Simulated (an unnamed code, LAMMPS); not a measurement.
# A ladder of settings on amorphous poly(p-phenylene) (as short chains C38H30) at 300 K (136 atoms), part 2 of 2

Aim: see how far forces, energy, pressure and gap of amorphous poly(p-phenylene) (as short chains C38H30) at 300 K (136 atoms) move when the settings change, and what each change costs. A setting counts as converged where the r.m.s. difference of forces stays under 1 % of the r.m.s. force.

unnamed code; Kohn-Sham DFT, PBE+D4, PAW (set soft_2), plane waves.

The cell: 76 C and 60 H. The network of contacts between molecules at the start is that of the classical potential that made the cell. The density was typed from a rule of thumb and may lie off the real one at this temperature. Only the Γ point is sampled in the main run, in a cell whose shortest periodic width is 11 Å.

So far. Step 11 (Support functions low): Forces differ from the reference by 4.7 meV/Å r.m.s., 0.48 % of their size, within a tolerance of 1 %; the energy by -3.6 meV/atom and the pressure by -0.026 GPa. It took 1.7 min and 10 cycles; the reference's time can't be set against it, since the two runs asked for unlike analyses. Step 12 (Another setting: basis.precision = "f64" and …): Forces differ from the reference by 0.011 meV/Å r.m.s., 0.0011 % of their size, well within a tolerance of 1 %.

### Step 14. What the reference run shows

The comparisons rest on this run, so its electronic structure is set out here.

Neighbours are counted within 1.85 Å (C-C), 1.34 Å (C-H).

Length of the force by element and coordination:

```tsv
element	coordination	atoms	mean length of the force (eV/Å)	spread	least	most
C	all	76	1.87	0.906	0.342	4.58
C	3	72	1.88	0.923	0.342	4.58
C	4	4	1.68	0.471	1.02	2.19
H	all	60	0.999	0.515	0.185	2.29
```

Löwdin charges by element and coordination (they lack the spilled electrons, 0.031 e an atom on average):

```tsv
element	coordination	atoms	mean charge (e)	spread	least	most
C	all	76	-0.0937	0.118	-0.469	0.0804
C	3	72	-0.0733	0.0821	-0.156	0.0804
C	4	4	-0.461	0.0053	-0.469	-0.454
H	all	60	0.189	0.0116	0.162	0.207
```

Density of states as counts of states in windows of 1 eV (from the Fermi level), total and the larger projections:

```tsv
from (eV)	to (eV)	total	C p	H s	C s
-10	-9	22.3	12.4	3.2	6.3
-9	-8	13.6	9.2	2.4	1.7
-8	-7	12.6	9.0	1.9	1.4
-7	-6	25.9	20.0	3.7	1.9
-6	-5	51.4	37.2	10.8	2.7
-5	-4	31.8	25.8	5.1	0.5
-4	-3	38.6	31.2	6.7	0.4
-3	-2	24.5	19.9	4.3	0.2
-2	-1	28.1	27.5	0.4	0.2
-1	0	14.1	13.7	0.3	0.1
0	1	1.0	1.0	0.0	0.0
1	2	0.0	0.0	0.0	0.0
2	3	5.2	4.9	0.1	0.1
3	4	25.2	22.8	0.5	0.3
4	5	16.8	12.7	1.7	0.7
```

The curve was stored every 0.10 eV, coarse against its broadening of 0.08 eV, so these counts are rough.

With fixed occupations the program's Fermi level is the highest filled level; weight inside the gap is the broadening of levels at its edges.

Between -18 and -10 eV lie 100 more states.

The levels nearest the highest filled one (over half full), pooled over k-points and spins:

```tsv
level less the highest filled one (eV)	occupation
-0.816	2
-0.721	2
-0.501	2
-0.387	2
-0.122	2
0	2
2.52	0
2.64	0
2.99	0
3.10	0
3.33	0
3.41	0
```

ELF in the ab plane at fractional z = 0.238, with atoms of C and H within 0.2 Å of it. It is the smooth field of the valence electrons, not physical close to the nuclei.

Ten even steps from '_' (0.01 × 1e-1) to '@' (9.97 × 1e-1), each cell a mean:
```
****++::..::==####**::______..____..--==::..--**####**--..--++
%%%%++::__..++####**--....--====--::..______--%%@@@@%%::__::**
++++**++==****--::****==**##********++--..__..##@@@@**....==**
**##%%##++%%%%++++@@%%==**%%****####****==..__..--==..__::++**
++**##**++**##++**##++..==##++==**++++**==..____________..--==
..::==****++--..::++****++==....==##%%##--____::----::..______
____..==**==..____--**##++..____==##%%##--..--++******++--::__
..____..::..______::====--..__..--****++--::++**==++%%##**++--
--__________________::::......::--====--::--****::==@@##--++++
--______....________________....::::......--******##%%==..==**
..__..--====--..__________________________::==++++####**++**==
__..++####**==--::..________________________..::::--==++++==..
__**@@@@%%**====--::..________________________________......__
..##@@@@##++========--..________..==++==::____..--==::..______
__--****==::--**%%%%**::______..--**####++____==@@@@@@**..____
______....::**@@@@@@@@--______::==**####++..__==@@@@@@##..____
**--______::##@@@@@@%%::__..==****==::==**--::==######++::::++
@@@@--______--**%%%%--____==@@@@@@##==**%%****%%++..++##++##@@
@@%%--____________________++@@@@@@%%**####::--%%##++%%##==##@@
##--__..::..______________::%%@@%%==::--**++++++----**++::++##
..__..--++==::______________..::..__..--**%%%%++..__--##%%##==
--::==******++--::....__________..++##%%**::--**==--++++==++++
****%%%%**####**++==--..________==@@@@@@@@==**%%**++%%##--**%%
----####++**##****++--..________::##@@@@%%++**##--::####++####
```
Columns run along a (11.0 Å), rows up along b (11.0 Å). Atoms in or near the plane, at fractional coordinates: C at (0.79, 0.65), C at (0.91, 0.60), C at (0.36, 0.81), C at (0.25, 0.87), C at (0.91, 0.07), C at (0.91, 0.19), C at (0.81, 0.26), C at (0.70, 0.21), C at (0.69, 0.09), C at (0.80, 0.01), C at (0.59, 0.29), H at (0.00, 0.23), H at (0.61, 0.04), H at (0.80, 0.92) and more.

Valence density in the ab plane at fractional z = 0.238, with atoms of C and H within 0.2 Å of it. It is the smooth field of the valence electrons, not physical close to the nuclei.

Ten even steps from '0' (0.0 e/Å³) to '9' (2.1 e/Å³), each cell a mean:
```
8841112431000000000000137841124
7741113653100000000000027720013
5653346886322221110000012200013
3455678888777543333200000000002
1124443335788533467410000000000
0001211002454211378520000000000
0000000000111000146421122110000
0000000000000000122211366543210
0000000000000000000001378887652
1000000000000000000000134578873
0000000000000000000000001124442
0012210000000000000000000001110
0147631000000000000000000000000
0135421100000000000000000000000
0001111211000000011100001210000
0000001342000000145410013741000
0000000131000001378731126962100
3100000000000003788765568985334
5100000000000003643468887799888
2000000000000000111258852247985
0000000000000000000149731126962
1112210000000000001378853237973
5444332110000000014777887678886
7754322221000000002332468875457
```
Columns run along a (11.0 Å), rows up along b (11.0 Å). Atoms in or near the plane, at fractional coordinates: C at (0.79, 0.65), C at (0.91, 0.60), C at (0.36, 0.81), C at (0.25, 0.87), C at (0.91, 0.07), C at (0.91, 0.19), C at (0.81, 0.26), C at (0.70, 0.21), C at (0.69, 0.09), C at (0.80, 0.01), C at (0.59, 0.29), H at (0.00, 0.23), H at (0.61, 0.04), H at (0.80, 0.92) and more.

Mean Löwdin charges: C -0.09, H +0.19 e (they miss 1.2 % of the electrons, so they add up to more than the cell's charge). The largest share in the top eV of filled states is C p (97 % of the projected weight), and in the lowest eV of empty states C p (97 % of the projected weight).

### Step 15. Local order

Bonds and neighbours are counted at the geometry of the runs.

Density 1.2 g/cm³, 9.903 Å³ an atom.

g(r), total and by pair (bins of 0.1 Å):

```tsv
r (Å)	total	C-C	C-H	H-H
0.95	0.00	0.00	0.00	0.00
1.05	4.30	0.00	8.72	0.00
1.15	1.64	0.00	3.33	0.00
1.25	0.00	0.00	0.00	0.00
1.35	2.80	8.95	0.00	0.00
1.45	2.15	6.87	0.00	0.00
1.55	0.15	0.48	0.00	0.00
1.65	0.08	0.00	0.00	0.42
1.75	0.27	0.00	0.00	1.37
1.85	0.10	0.00	0.00	0.52
1.95	0.09	0.00	0.12	0.16
2.05	0.90	0.00	1.65	0.42
2.15	1.71	0.00	3.15	0.78
2.25	0.58	0.07	0.67	1.17
2.35	1.12	2.21	0.00	2.23
2.45	1.81	4.53	0.08	1.86
2.55	0.62	0.75	0.43	0.92
2.65	0.87	0.26	1.40	0.51
2.75	1.09	0.98	1.15	1.11
2.85	0.89	0.60	1.01	1.02
2.95	0.81	0.39	1.13	0.68
3.05	0.56	0.24	0.68	0.77
3.15	0.59	0.08	0.71	1.13
3.25	0.65	0.04	1.00	0.73
3.35	1.20	0.20	1.76	1.38
3.45	0.96	0.28	1.41	0.91
3.55	0.76	0.70	0.77	0.85
3.65	0.76	0.80	0.72	0.76
3.75	1.50	1.64	1.62	0.97
3.85	1.14	1.00	1.38	0.76
3.95	0.97	0.79	1.12	0.92
4.05	0.92	0.66	1.17	0.72
4.15	1.02	0.79	1.20	0.94
4.25	1.30	1.42	1.12	1.55
4.35	0.94	1.02	0.76	1.26
4.45	0.99	1.16	0.87	1.05
4.55	1.05	0.93	1.14	1.01
4.65	1.07	0.96	1.06	1.27
4.75	1.18	1.38	1.19	0.84
4.85	1.23	1.20	1.27	1.19
4.95	1.12	1.36	0.96	1.14
5.05	1.12	1.14	1.19	0.91
5.15	0.91	1.03	0.86	0.83
5.25	0.88	1.03	0.88	0.65
```

Bonds by pair of elements; cutoffs follow the first minimum of g(r), held within bounds set by covalent radii, and pairs that aren't listed don't count as bonded:

```tsv
pair A-B	cutoff (Å)	bonds	mean length (Å)	spread (Å)	shortest (Å)	B about A	A about B
C-C	1.85	86	1.4	0.042	1.32	2.26	2.26
C-H	1.34	60	1.08	0.029	1.03	0.789	1
```

How many atoms have how many bonded neighbours:

```tsv
element	mean	1	3	4
C	3.05	0	72	4
H	1	60	0	0
```

Bond angles (no mean is given where the spread exceeds 20°):

```tsv
angle	count	mean (°)	spread (°)
C-C-C	120	120	3.3
C-C-H	108	118	4.4
H-C-H	12	108	4.8
```

Bond length by coordination (bonds to H left out):

```tsv
element	coordination	atoms	mean bond length (Å)
C	3	72	1.40
C	4	4	1.51
```

Rings of the network by King's shortest-path rule, up to 12 atoms, one path for each pair of neighbours; H, halogens, alkali and alkaline-earth atoms are left out, and the last column divides by all other atoms, bonded or not:

```tsv
ring size (atoms)	rings	per network atom
6	12	0.158
```

By these cutoffs 95 % of C atoms have 3 and all H atoms have 1 bonded neighbour. The C-C-C angle averages 120° with a spread of 3°. All rings counted have 6 atoms.

Local excerpt of 14 atoms (numbers count through the whole input) about C78, which bears the longest force; x, y, z are measured from there.

```tsv
atom	x	y	z	distance (Å)	bonds	Löwdin charge (e)	Fx	Fy	Fz (eV/Å)
C78	0.00	0.00	0.00	0.00	3	-0.12	2.93	-3.52	-0.22
H115	0.34	-0.75	0.78	1.13	1	0.16	-0.22	0.73	-1.00
C77	-0.93	0.89	0.36	1.33	3	-0.12	-0.50	-0.27	2.62
C79	0.50	-0.14	-1.33	1.43	3	0.02	-1.49	0.92	-0.34
H114	-1.29	0.84	1.42	2.09	1	0.18	-0.03	0.28	-0.81
C76	-1.26	1.86	-0.50	2.30	3	0.06	-1.24	1.42	-1.12
C80	-0.07	0.72	-2.29	2.40	3	-0.12	0.47	0.89	0.48
C82	1.39	-1.19	-1.75	2.53	3	0.03	-0.76	-0.05	0.82
C81	-0.77	1.82	-1.82	2.69	3	-0.14	-0.71	-0.83	1.13
H118	2.43	-1.21	0.15	2.72	1	0.18	-0.31	-0.11	-0.29
H130	-2.23	-0.78	-1.61	2.86	1	0.19	0.15	0.83	0.31
H55	0.10	-0.32	2.86	2.88	1	0.16	1.19	-0.28	1.11
C83	2.20	-1.74	-0.78	2.91	3	-0.12	1.08	0.31	0.84
H39	2.23	1.81	0.60	2.94	1	0.20	-0.96	-1.49	-0.48
```

The column of bonds counts only the pairs C-C within 1.85 Å, C-H within 1.34 Å; other neighbours, such as metal atoms beside each other in a compound, aren't counted, and periodic images can show an atom twice.

### Step 16. What came out

```
free energy per atom                             : -147.2783 eV/atom
pressure                                         : 4.631 GPa
r.m.s. force component                           : 0.9934 eV/Å
gap (highest filled to lowest empty level) : 2.525 eV
wall time of the 10 DFT runs                     : 14 min
```

**Reading.** Tightening the reference moves its forces by 0.38 % with a cutoff of 500 eV and 0.65 % with the k-mesh 2×2×2, within the tolerance. Of the other numerical variants, basis.precision = "f64" and scf.eigensolver.kind = "davidson" (0.0011 %) and support functions low (0.48 %) stay within 1 % of the reference; cutoff 300 eV (6.4 %) lies over 1 %. Among the changes of functional, dispersion, potentials or spin set against this reference, functional HSE06+D4 moves the forces most, by 145 meV/Å r.m.s. (15 %). At 136 atoms the run with support functions low takes roughly 4.1 times the time of plane waves (whose run also made extra analyses, so the like-for-like ratio is larger), in 10 SCF cycles against 9. Differences between support functions and plane waves include what basis error the plane-wave run still has. The gap changes by +0.75 eV with HSE06 (besides, the parameters of the dispersion term change with the functional).

Between filled and empty levels lie 2.52 eV (at Γ alone); a semilocal functional tends to put such gaps too low. It is the spacing of short capped chains, not of the long polymer. In a disordered cell it changes from sample to sample, and tail or defect levels can set it. Counting bonds as in the table, 95 % of C atoms have 3 and all H atoms have 1 bonded neighbour.

**Limits.** The force components of 0.99 eV/Å r.m.s. come partly from thermal motion and partly from the difference between the classical potential and DFT, above all in bond lengths inside molecules. The stress is far from hydrostatic: its diagonal is 5.0, 6.8, 2.1 GPa, compression counted positive. The pressure of 4.6 GPa is that of one thermal frame, in which the classical model's bond lengths enter as well as the volume, without the kinetic term and with the strain of bonds inside molecules.

Measured cost of this study's runs, whether or not they are used above (H15C19, 136 atoms), on shared hosts:

| program | run | level | k-mesh | cutoff | hardware | runs | wall time |
| --- | --- | --- | --- | --- | --- | --- | --- |
| unnamed code | SCF and DOS | PBE+D4 | 1×1×1 | 420 eV | 4 threads of Arm Neoverse V1 | 2 | 25 to 53 s each |
| unnamed code | SCF and DOS | PBE+D3(BJ) | 1×1×1 | 420 eV | 4 threads of Arm Neoverse V1 | 1 | 21 s |
| unnamed code | SCF and DOS (altered settings) | PBE+D4 | 1×1×1 | 300 eV | 4 threads of Arm Neoverse V1 | 1 | 16 s |
| unnamed code | SCF and DOS | PBE+D4 | 1×1×1 | 820 eV | 4 threads of Arm Neoverse V1 | 1 | 64 s |
| unnamed code | SCF and DOS | PBE+D4 | 1×1×1 | 500 eV | 4 threads of Arm Neoverse V1 | 1 | 29 s |
| unnamed code | SCF and DOS | RPBE+D4 | 1×1×1 | 420 eV | 4 threads of Arm Neoverse V1 | 1 | 24 s |
| unnamed code | SCF and DOS | PBE+D4 | 2×2×2 | 420 eV | 4 threads of Arm Neoverse V1 | 1 | 3.4 min |
| unnamed code | SCF and DOS | HSE06+D4 | 1×1×1 | 420 eV | 4 threads of Arm Neoverse V1 | 1 | 5.1 min |
| unnamed code | SCF and DOS | PBE+D4, low-accuracy support functions | 1×1×1 | 420 eV | 4 threads of Arm Neoverse V1 | 1 | 1.7 min |

[Logs are printed without paths, hosts, clocks, repeated set-up lines and the standing remarks that a program may print on its own settings, such as how far it seeks lower states.]

[Hosts, paths, dates, database ids (printed as entryN), source tags and the programs' standing remarks are cut or masked in the printed files.]
